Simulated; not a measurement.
```json
{"subject": "Simulated STM of Pt(100)-c(2x2)-Na, hollow site", "lattice_ang": [[3.92, 0.0, 0.0], [0.0, 3.92, 0.0], [0.0, 0.0, 25.2556]], "atoms": [["Pt", 0.0, 0.5, 0.3366], ["Pt", 0.5, 0.0, 0.3366], ["Pt", 0.0, 0.0, 0.4142], ["Pt", 0.5, 0.5, 0.4142], ["Pt", 0.0, 0.5, 0.4922], ["Pt", 0.5, 0.0, 0.4918], ["Pt", 1.0, 0.0, 0.5699], ["Pt", 0.5, 0.5, 0.5699], ["Na", 0.5, 0.0, 0.6546]], "method": "plane-wave DFT, PBE-D3(BJ), built-in PAW; Tersoff-Hamann images (and 1 further level or step)", "program": "unnamed code", "settings_of_one_run": "cutoff 420 eV, 16×16×1 k-mesh, Fermi-Dirac occupations, smearing width 0.05 eV, surface Pt(100)-c(2x2)-Na, hollow site, biases (-0.1, -0.5, -1, 0.1, 0.5, 1) V, heights (3, 4.5) Å", "cost": "4 runs, 6.1 min in all on 4 threads of Arm Neoverse N1, shared host (the runs of this entry)", "notes": "The program’s warnings: xc potential rough in thin density. Windows of 0.1 eV or less hold few states of the mesh, so their images are sensitive to sampling. The in-plane cell was held at the value typed in, not relaxed. Spin-orbit coupling is left out, which matters for the bands of elements this heavy.", "results": {"work_function": "1.93 eV", "filled_states_sample_bias_minus_0p1_v_setpoint_the_mean_density_at_3_a": "corrugation 0.14 Å, highest over Na", "filled_states_sample_bias_minus_0p1_v_setpoint_the_mean_density_at_4p5_a": "corrugation 0.044 Å, highest over Na", "filled_states_sample_bias_minus_0p5_v_setpoint_the_mean_density_at_3_a": "corrugation 0.16 Å, highest over Na", "filled_states_sample_bias_minus_0p5_v_setpoint_the_mean_density_at_4p5_a": "corrugation 0.051 Å, highest over Na", "filled_states_sample_bias_minus_1_v_setpoint_the_mean_density_at_3_a": "corrugation 0.16 Å, highest over Na", "filled_states_sample_bias_minus_1_v_setpoint_the_mean_density_at_4p5_a": "corrugation 0.050 Å, highest over Na", "empty_states_sample_bias_plus_0p1_v_setpoint_the_mean_density_at_3_a": "corrugation 0.26 Å, highest over Na", "empty_states_sample_bias_plus_0p1_v_setpoint_the_mean_density_at_4p5_a": "corrugation 0.081 Å, highest over Na", "empty_states_sample_bias_plus_0p5_v_setpoint_the_mean_density_at_3_a": "corrugation 0.20 Å, highest over Na", "empty_states_sample_bias_plus_0p5_v_setpoint_the_mean_density_at_4p5_a": "corrugation 0.054 Å, highest over Na"}}
```

[Logs are printed without paths, hosts, clocks, repeated set-up lines and the standing remarks that a program may print on its own settings, such as how far it seeks lower states.]

[Hosts, paths, dates, database ids (printed as entryN), source tags and the programs' standing remarks are cut or masked in the printed files.]
